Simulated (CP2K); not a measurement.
**NEXAFS of 3-aminopyridine from linear-response TDDFT**

Aim: the absorption lines of gas-phase 3-aminopyridine (C K edge), atom by atom, and how they depend on functional, basis and the core-level correction.

Program: CP2K 2026.2. Level of theory: linear-response TDDFT with core-valence separation, all-electron GAPW. Results are calculated unless marked as measured.

## (1) Set-up

Bond lengths: N1–C2 1.399 Å, C2–C3 1.393 Å, C3–C4 1.394 Å, C4–C5 1.385 Å, C5–N6 1.349 Å, C2–C7 1.395 Å, N6–C7 1.356 Å, N1–H8 1.016 Å, N1–H9 1.015 Å, C3–H10 1.086 Å, C4–H11 1.084 Å, C5–H12 1.086 Å, C7–H13 1.086 Å. Angles: N1–C2–C3 120.6°, N1–C2–C7 122.1°, C3–C2–C7 116.4°, C2–N1–H8 114.0°, C2–N1–H9 113.9°, H8–N1–H9 112.2°, C2–C3–C4 120.2°, C2–C3–H10 120.5°, C4–C3–H10 119.3°, C3–C4–C5 118.4°, C3–C4–H11 121.0°, C5–C4–H11 120.7°, C4–C5–N6 123.6°, C4–C5–H12 121.1°.

## (2) Geometry

The start structure is a rough guess, built from the bonding pattern.

run.inp

```
&GLOBAL
  PROJECT mol
  RUN_TYPE GEO_OPT
  PRINT_LEVEL LOW
  PREFERRED_DIAG_LIBRARY SCALAPACK
&END GLOBAL
&MOTION
  &GEO_OPT
    OPTIMIZER BFGS
    MAX_ITER 60
    MAX_FORCE 6.0E-4
    MAX_DR 6.0E-3
    RMS_DR 3.0E-3
  &END GEO_OPT
&END MOTION
&FORCE_EVAL
  &DFT
    BASIS_SET_FILE_NAME BASIS_MOLOPT_UZH
    POTENTIAL_FILE_NAME POTENTIAL_UZH
    CHARGE 0
    &MGRID
      CUTOFF 320
      REL_CUTOFF 40
    &END MGRID
    &SCF
      EPS_SCF 1.0E-6
      MAX_SCF 60
    &END SCF
    &XC
      &XC_FUNCTIONAL PBE
      &END XC_FUNCTIONAL
    &END XC
  &END DFT
  &SUBSYS
    &CELL
      ABC 13 13 13
      PERIODIC XYZ
    &END CELL
    &TOPOLOGY
      &CENTER_COORDINATES
      &END CENTER_COORDINATES
    &END TOPOLOGY
    &COORD
      N     2.130400   -0.069800    0.528000
      C     0.799000    0.044000    0.112400
      C    -0.109400   -0.984200    0.356000
      C    -1.459100   -0.813500    0.050400
      C    -1.869500    0.407600   -0.457400
      N    -1.038200    1.450300   -0.658100
      C     0.265000    1.249100   -0.343900
      H     2.766900    0.564700    0.054500
      H     2.477500   -1.023900    0.540700
      H     0.224100   -1.924100    0.786000
      H    -2.174000   -1.610900    0.217900
      H    -2.910100    0.588300   -0.710500
      H     0.897300    2.122300   -0.475900
    &END COORD
    &KIND N
      BASIS_SET TZV2P-MOLOPT-PBE-GTH-q5
      POTENTIAL GTH-PBE-q5
    &END KIND
    &KIND C
      BASIS_SET TZV2P-MOLOPT-PBE-GTH-q4
      POTENTIAL GTH-PBE-q4
    &END KIND
    &KIND H
      BASIS_SET TZV2P-MOLOPT-PBE-GTH-q1
      POTENTIAL GTH-PBE-q1
    &END KIND
  &END SUBSYS
&END FORCE_EVAL
```

The run is started by

```bash
$ OMP_NUM_THREADS=2 cp2k.psmp -i run.inp -o run.out
```

Numbers of over 12 decimals in the logs are rounded to 6 here.

Log:

```text
 [... set-up and first SCF ...]
    17 DIIS/Diag.  0.10E-05    1.1     0.00000094       -51.8878066397 -3.63E-12
  *** SCF run converged in    17 steps ***
  Electronic density on regular grids:        -35.9999999999        0.0000000001
  Core density on regular grids:               35.9999999975       -0.0000000025
  Total charge density on r-space grids:       -0.0000000023
  Total charge density g-space grids:          -0.0000000023
  Overlap energy of the core charge distribution:               2.71926e-06
[...]
Total charge density on r-space grids:       -0.0000000022
  Total charge density g-space grids:          -0.0000000022
  Overlap energy of the core charge distribution:               2.32761e-06
  Self energy of the core charge distribution:               -124.791425
  Core Hamiltonian energy:                                     38.468971
  Hartree energy:                                              50.333883
  Exchange-correlation energy:                                -15.901498
  Total energy:                                               -51.890067
 ENERGY| Total FORCE_EVAL ( QS ) energy [hartree]            -51.890067
```

The job ended after 4 min (2 threads of Arm Neoverse V2, shared host; peak memory 1.2 GiB).

The optimisation converged. Bond lengths (Å): N1–C2 1.394, C2–C3 1.405, C2–C7 1.413, C3–C4 1.393, C4–C5 1.398, C5–N6 1.345, N6–C7 1.338, N–H 1.015, C–H 1.090 to 1.096.

## (3) C K edge, PBEh(45%), aug-cc-pVDZ

One atom of each bonding pattern is excited: C2 (bonded to 2 C and N), C3 (bonded to 2 C and H), C4 (bonded to 2 C and H), C5 (bonded to C, N and H) and C7 (bonded to C, N and H).

run.inp

```
&GLOBAL
  PROJECT mol
  RUN_TYPE ENERGY
  PRINT_LEVEL LOW
  PREFERRED_DIAG_LIBRARY SCALAPACK
&END GLOBAL
&FORCE_EVAL
  &DFT
    BASIS_SET_FILE_NAME EMSL_BASIS_SETS
    POTENTIAL_FILE_NAME POTENTIAL
    AUTO_BASIS RI_XAS MEDIUM
    CHARGE 0
    &MGRID
      CUTOFF 300
      REL_CUTOFF 50
      NGRIDS 5
    &END MGRID
    &QS
      METHOD GAPW
    &END QS
    &POISSON
      PERIODIC NONE
      PSOLVER WAVELET
    &END POISSON
    &SCF
      SCF_GUESS ATOMIC
      EPS_SCF 1.0E-07
      MAX_SCF 60
    &END SCF
    &XC
      &XC_FUNCTIONAL
        &HYB_GGA_XC_PBEH
          _BETA 0.45
        &END HYB_GGA_XC_PBEH
      &END XC_FUNCTIONAL
      &HF
        FRACTION 0.45
        &MEMORY
          MAX_MEMORY 4800
        &END MEMORY
      &END HF
    &END XC
    &XAS_TDP
      &DONOR_STATES
        DEFINE_EXCITED BY_INDEX
        ATOM_LIST 2 3 4 5 7
        STATE_TYPES 1s 1s 1s 1s 1s
        N_SEARCH 7
        LOCALIZE
      &END DONOR_STATES
      TAMM_DANCOFF T
      N_EXCITED 30
      GRID C 150 200
      &KERNEL
        RI_REGION 3
        &XC_FUNCTIONAL
          &HYB_GGA_XC_PBEH
            _BETA 0.45
          &END HYB_GGA_XC_PBEH
        &END XC_FUNCTIONAL
        &EXACT_EXCHANGE
          FRACTION 0.45
        &END EXACT_EXCHANGE
      &END KERNEL
    &END XAS_TDP
    &LOCALIZE
    &END LOCALIZE
  &END DFT
  &SUBSYS
    &CELL
      ABC 14 14 14
      PERIODIC NONE
    &END CELL
    &TOPOLOGY
      &CENTER_COORDINATES
      &END CENTER_COORDINATES
    &END TOPOLOGY
    &COORD
      N     2.129768   -0.078379    0.513389
      C     0.785625    0.038391    0.161232
      C    -0.128924   -1.007163    0.370143
      C    -1.471184   -0.802084    0.060153
      C    -1.875821    0.436363   -0.447229
      N    -1.017518    1.450829   -0.656264
      C     0.271286    1.246679   -0.359339
      H     2.760840    0.581790    0.069212
      H     2.506041   -1.021051    0.534991
      H     0.211227   -1.961240    0.776718
      H    -2.199610   -1.598474    0.212784
      H    -2.921214    0.625871   -0.697937
      H     0.949485    2.088468   -0.537853
    &END COORD
    &KIND N
      BASIS_SET aug-cc-pVDZ
      POTENTIAL ALL
    &END KIND
    &KIND C
      BASIS_SET aug-cc-pVDZ
      POTENTIAL ALL
    &END KIND
    &KIND H
      BASIS_SET aug-cc-pVDZ
      POTENTIAL ALL
    &END KIND
  &END SUBSYS
&END FORCE_EVAL
```

Log:

```text
[banner, memory and clock lines left out]
 [... set-up lines ...]
 [... banner ...]
 TOTAL NUMBERS AND MAXIMUM NUMBERS
  Total number of            - Atomic kinds:                                   3
                             - Atoms:                                         13
                             - Shell sets:                                    86
                             - Shells:                                        93
                             - Primitive Cartesian functions:                161
                             - Cartesian basis functions:                    229
                             - Spherical basis functions:                    215
  Maximum angular momentum of the orbital basis functions:                     2
 SCF PARAMETERS         Density guess:                                    ATOMIC
                        max_scf:                                              60
                        max_scf_history:                                       0
                        max_diis:                                              4
                        eps_scf:                                        1.00E-07
                        eps_scf_history:                                0.00E+00
                        eps_diis:                                       1.00E-01
                        eps_eigval:                                     1.00E-05
                        level_shift [a.u.]:                             0.000000
                        Mixing method:                           DIRECT_P_MIXING
                        No outer SCF
 Extrapolation method: initial_guess
 Number of electrons:                                                         50
 Number of occupied orbitals:                                                 25
 Number of molecular orbitals:                                                25
 Number of orbital functions:                                                215
 Number of independent orbital functions:                                    215
 SCF WAVEFUNCTION OPTIMIZATION
  Step     Update method      Time    Convergence         Total energy    Change
     1 P_Mix/Diag. 0.40E+00   18.6     1.96395599      -305.5687939235 -3.06E+02
     2 P_Mix/Diag. 0.40E+00    3.7     1.16217164      -304.4182545452  1.15E+00
     3 P_Mix/Diag. 0.40E+00    3.7     0.69417039      -303.8910392539  5.27E-01
     4 P_Mix/Diag. 0.40E+00    3.7     0.40880554      -303.6374583307  2.54E-01
     5 P_Mix/Diag. 0.40E+00    3.8     0.23782504      -303.5086798352  1.29E-01
     6 P_Mix/Diag. 0.40E+00    3.7     0.13647568      -303.4400892776  6.86E-02
     7 P_Mix/Diag. 0.40E+00    3.7     0.07711339      -303.4021644096  3.79E-02
     8 DIIS/Diag.  0.18E-02    3.7     0.06759279      -303.3806169557  2.15E-02
     9 DIIS/Diag.  0.20E-03    3.7     0.00023964      -303.3501295350  3.05E-02
    10 DIIS/Diag.  0.13E-03    3.7     0.00066210      -303.3501296330 -9.80E-08
    11 DIIS/Diag.  0.13E-03    3.8     0.00026852      -303.3501296787 -4.57E-08
    12 DIIS/Diag.  0.10E-04    3.7     0.00003915      -303.3501297038 -2.51E-08
    13 DIIS/Diag.  0.77E-05    3.6     0.00001019      -303.3501297041 -2.67E-10
    14 DIIS/Diag.  0.40E-05    3.7     0.00000212      -303.3501297042 -4.88E-11
    15 DIIS/Diag.  0.18E-05    3.7     0.00000211      -303.3501297042 -1.27E-11
    16 DIIS/Diag.  0.36E-06    3.7     0.00000064      -303.3501297042 -4.04E-12
    17 DIIS/Diag.  0.41E-06    3.7     0.00000017      -303.3501297042  1.14E-13
    18 DIIS/Diag.  0.97E-07    3.7     0.00000007      -303.3501297042 -2.27E-13
  *** SCF run converged in    18 steps ***
  Electronic density on regular grids:        -36.9242355402       13.0757644598
  Core density on regular grids:               50.0000000000       -0.0000000000
  Hard and soft densities (Lebedev):         -269.2128907608     -256.1371259190
  Total Rho_soft + Rho1_hard - Rho1_soft      -50.0000003820
  Total charge density (r-space):              -0.0000003820
  Total Rho_soft + Rho0_soft (g-space):        -0.0000004542
  Overlap energy of the core charge distribution:               8.81669e-06
  Self energy of the core charge distribution:               -249.625730
  Core Hamiltonian energy:                                    -48.590459
  Hartree energy:                                              95.830398
  Exchange-correlation energy:                                 -9.742940
  Hartree-Fock Exchange energy:                               -18.554731
  GAPW| Exc from hard and soft atomic rho1:                   -14.537744
  GAPW| local Eh = 1 center integrals:                        -58.128932
  Total energy:                                              -303.350130
  !===========================================================================!
  !                              XAS TDP                                      !
  !    Starting TDDFPT driven X-rays absorption spectroscopy calculations     !
  !===========================================================================!
  # Create and initialize the XAS_TDP environment
 LOCALIZE| The spread relative to a set of orbitals is computed
 LOCALIZE| Orbitals to be localized: Those with index between          1 and        7
 LOCALIZE| Spread defined by the Berry phase operator
[...]
[... set-up lines ...]
  XAS_TDP| Exact Exchange Kernel: Yes
  EXACT_EXCHANGE| Scale: 0.450
  EXACT_EXCHANGE| Potential : Coulomb
  EXACT_EXCHANGE| EPS_SCREENING: 1.0E-08
  XAS_TDP| Overlap matrix occupation:  1.00
  # Localizing core orbitals for better identification
    Spread Functional     sum_in -w_i ln(|z_in|^2)    sum_in w_i(1-|z_in|^2)
                          sum_in w_i(1-|z_in|^2)/n
    Initial Spread (Berry) :                 0.7254505307        0.7246574486
                                             0.1035224927
    Localization by iterative Jacobi rotation
    Localization  for spin   1 converged in      2 iterations
    Spread Functional     sum_in -w_i ln(|z_in|^2)    sum_in w_i(1-|z_in|^2)
                          sum_in w_i(1-|z_in|^2)/n
    Total Spread (Berry) :                   0.6340137811        0.6334640774
                                             0.0904948682
  # Diagonalize localized MOs wrt the KS matrix in the subspace of each excited
    atom for better donor state identification.
  # Assign the relevant subset of the    7  lowest energy MOs to excited atoms
                    Associated    Associated        Distance to   MO spread (Ang^2)
  Spin  MO index    atom index     atom kind    MO center (Ang)   -w_i ln(|z_ij|^2)
     1         3             2             C          6.025E-05           2.756E-02
     1         4             7             C          5.282E-05           2.757E-02
     1         5             5             C          6.293E-05           2.757E-02
     1         6             3             C          1.158E-05           2.757E-02
     1         7             4             C          9.466E-06           2.757E-02
  # Integrating the xc kernel on the atomic grids ...
      Excited atom, natoms in RI_REGION:
                 2                   11
                 3                   10
                 4                    9
                 5                    8
                 7                    9
  # Computing the RI 3-center Coulomb integrals ...
  # Computing the RI 3-center Exchange integrals for batch    1(/   3) of 2 atoms of kind: C
  # Start of calculations for donor state of type 1s for atom   4 of kind C
    The following localized MO(s) have been associated with the donor state(s)
    based on the overlap with the components of a minimal STO basis:
                                             Spin   MO index     overlap(sum)
                                                1          7          0.97992
    The next best overlap for spin 1 is 0.00000 for MO with index    1
    Mulliken population analysis retricted to the associated MO(s) yields:
                                                  Spin  MO index     charge
                                                     1         7      0.979
    Calculations done:
    First singlet XAS excitation energy (eV):                281.400107
  # Start of calculations for donor state of type 1s for atom   5 of kind C
    The following localized MO(s) have been associated with the donor state(s)
    based on the overlap with the components of a minimal STO basis:
                                             Spin   MO index     overlap(sum)
                                                1          5          0.98512
    The next best overlap for spin 1 is 0.00000 for MO with index    1
    Mulliken population analysis retricted to the associated MO(s) yields:
                                                  Spin  MO index     charge
                                                     1         5      0.984
    Calculations done:
    First singlet XAS excitation energy (eV):                281.947500
  # Computing the RI 3-center Exchange integrals for batch    2(/   3) of 1 atoms of kind: C
  # Start of calculations for donor state of type 1s for atom   7 of kind C
    The following localized MO(s) have been associated with the donor state(s)
    based on the overlap with the components of a minimal STO basis:
                                             Spin   MO index     overlap(sum)
                                                1          4          0.98508
    The next best overlap for spin 1 is 0.00000 for MO with index    1
    Mulliken population analysis retricted to the associated MO(s) yields:
                                                  Spin  MO index     charge
                                                     1         4      0.984
    Calculations done:
    First singlet XAS excitation energy (eV):                281.795813
  # Computing the RI 3-center Exchange integrals for batch    3(/   3) of 2 atoms of kind: C
  # Start of calculations for donor state of type 1s for atom   2 of kind C
    The following localized MO(s) have been associated with the donor state(s)
    based on the overlap with the components of a minimal STO basis:
                                             Spin   MO index     overlap(sum)
                                                1          3          0.98093
    The next best overlap for spin 1 is 0.00000 for MO with index    1
    Mulliken population analysis retricted to the associated MO(s) yields:
                                                  Spin  MO index     charge
                                                     1         3      0.980
    Calculations done:
    First singlet XAS excitation energy (eV):                282.700696
  # Start of calculations for donor state of type 1s for atom   3 of kind C
    The following localized MO(s) have been associated with the donor state(s)
    based on the overlap with the components of a minimal STO basis:
                                             Spin   MO index     overlap(sum)
                                                1          6          0.97827
    The next best overlap for spin 1 is 0.00000 for MO with index    1
    Mulliken population analysis retricted to the associated MO(s) yields:
                                                  Spin  MO index     charge
                                                     1         6      0.977
    Calculations done:
    First singlet XAS excitation energy (eV):                281.371593
  !===========================================================================!
  !     End of TDDFPT driven X-rays absorption spectroscopy calculations      !
  !===========================================================================!
 ENERGY| Total FORCE_EVAL ( QS ) energy [hartree]           -303.350130
```

Elapsed: 1.8 min, on 2 threads; peak memory 2.6 GiB; 3.2 min of CPU time.

215 basis functions. The leading line of an atom is its first one with 35 % of the strongest within 2.5 eV of its lowest line over the strength cut. The first lines with a strength over 0.0015, states within 0.01 eV together:

```csv
atom,energy (eV),states,"strength, one atom"
C2 (bonded to 2 C and N),282.70,1,0.0601
,285.56,1,0.0015
,286.29,1,0.0019
,286.52,1,0.0019
,287.05,1,0.0043
,287.31,1,0.0017
,288.45,1,0.0048
C3 (bonded to 2 C and H),281.37,1,0.0484
,284.27,1,0.0118
,285.09,1,0.0021
,285.53,1,0.0027
,285.98,1,0.0021
,286.26,1,0.0020
,286.91,1,0.0026
C4 (bonded to 2 C and H),281.40,1,0.0510
,283.34,1,0.0017
,284.27,1,0.0112
,285.07,1,0.0015
,285.89,1,0.0035
,285.97,1,0.0022
,285.98,1,0.0021
"C5 (bonded to C, N and H)",281.95,1,0.0526
,283.40,1,0.0017
,284.89,1,0.0093
,285.53,1,0.0019
,286.23,1,0.0017
,286.47,1,0.0016
,287.29,1,0.0036
"C7 (bonded to C, N and H)",281.80,1,0.0484
,283.96,1,0.0024
,284.91,1,0.0096
,285.64,1,0.0064
,286.41,1,0.0027
,286.62,1,0.0029
,287.30,1,0.0019
```

On this uncorrected scale the thresholds (GW2X ionisation energy less its shift, from the run below) lie at C2 287.4, C3 286.4, C4 286.2, C5 286.6 and C7 286.8 eV; lines above them are discretised continuum.

Broadened with Gaussians of full width 0.5 eV, alike atoms added (oscillator strength per eV; rows of zeros left out):

```csv
E (eV),sum,C2,C3,C4
280.75,0.002,0.000,0.001,0.001
281.00,0.036,0.000,0.020,0.017
281.25,0.155,0.000,0.077,0.074
281.50,0.207,0.000,0.076,0.085
281.75,0.196,0.000,0.019,0.025
282.00,0.156,0.001,0.001,0.002
282.25,0.058,0.012,0.000,0.000
282.50,0.076,0.072,0.000,0.000
282.75,0.109,0.109,0.000,0.000
283.00,0.044,0.042,0.000,0.001
283.25,0.010,0.004,0.000,0.003
283.50,0.006,0.000,0.000,0.002
283.75,0.007,0.000,0.002,0.002
284.00,0.025,0.001,0.010,0.010
284.25,0.046,0.001,0.022,0.021
284.50,0.031,0.000,0.012,0.012
284.75,0.033,0.000,0.003,0.003
285.00,0.038,0.000,0.004,0.003
285.25,0.021,0.001,0.005,0.002
285.50,0.025,0.003,0.006,0.003
285.75,0.033,0.002,0.006,0.010
286.00,0.034,0.002,0.010,0.014
286.25,0.035,0.005,0.010,0.007
286.50,0.033,0.006,0.005,0.002
286.75,0.036,0.005,0.010,0.007
287.00,0.051,0.010,0.019,0.013
287.25,0.053,0.010,0.013,0.008
287.50,0.050,0.005,0.006,0.003
287.75,0.051,0.003,0.005,0.005
288.00,0.057,0.006,0.011,0.011
288.25,0.077,0.013,0.018,0.017
288.50,0.083,0.023,0.015,0.015
288.75,0.066,0.021,0.011,0.008
289.00,0.049,0.019,0.008,0.005
289.25,0.052,0.019,0.009,0.016
289.50,0.066,0.017,0.009,0.028
289.75,0.079,0.021,0.013,0.017
290.00,0.093,0.024,0.020,0.016
```

[end of part 1 of 2]

[Banner, clock and machine lines of the logs are left out without a mark of their own.]

[Logs are printed without paths, hosts, clocks, repeated set-up lines and the standing remarks that a program may print on its own settings, such as how far it seeks lower states.]

[Hosts, paths, dates, database ids (printed as entryN), source tags and the programs' standing remarks are cut or masked in the printed files.]
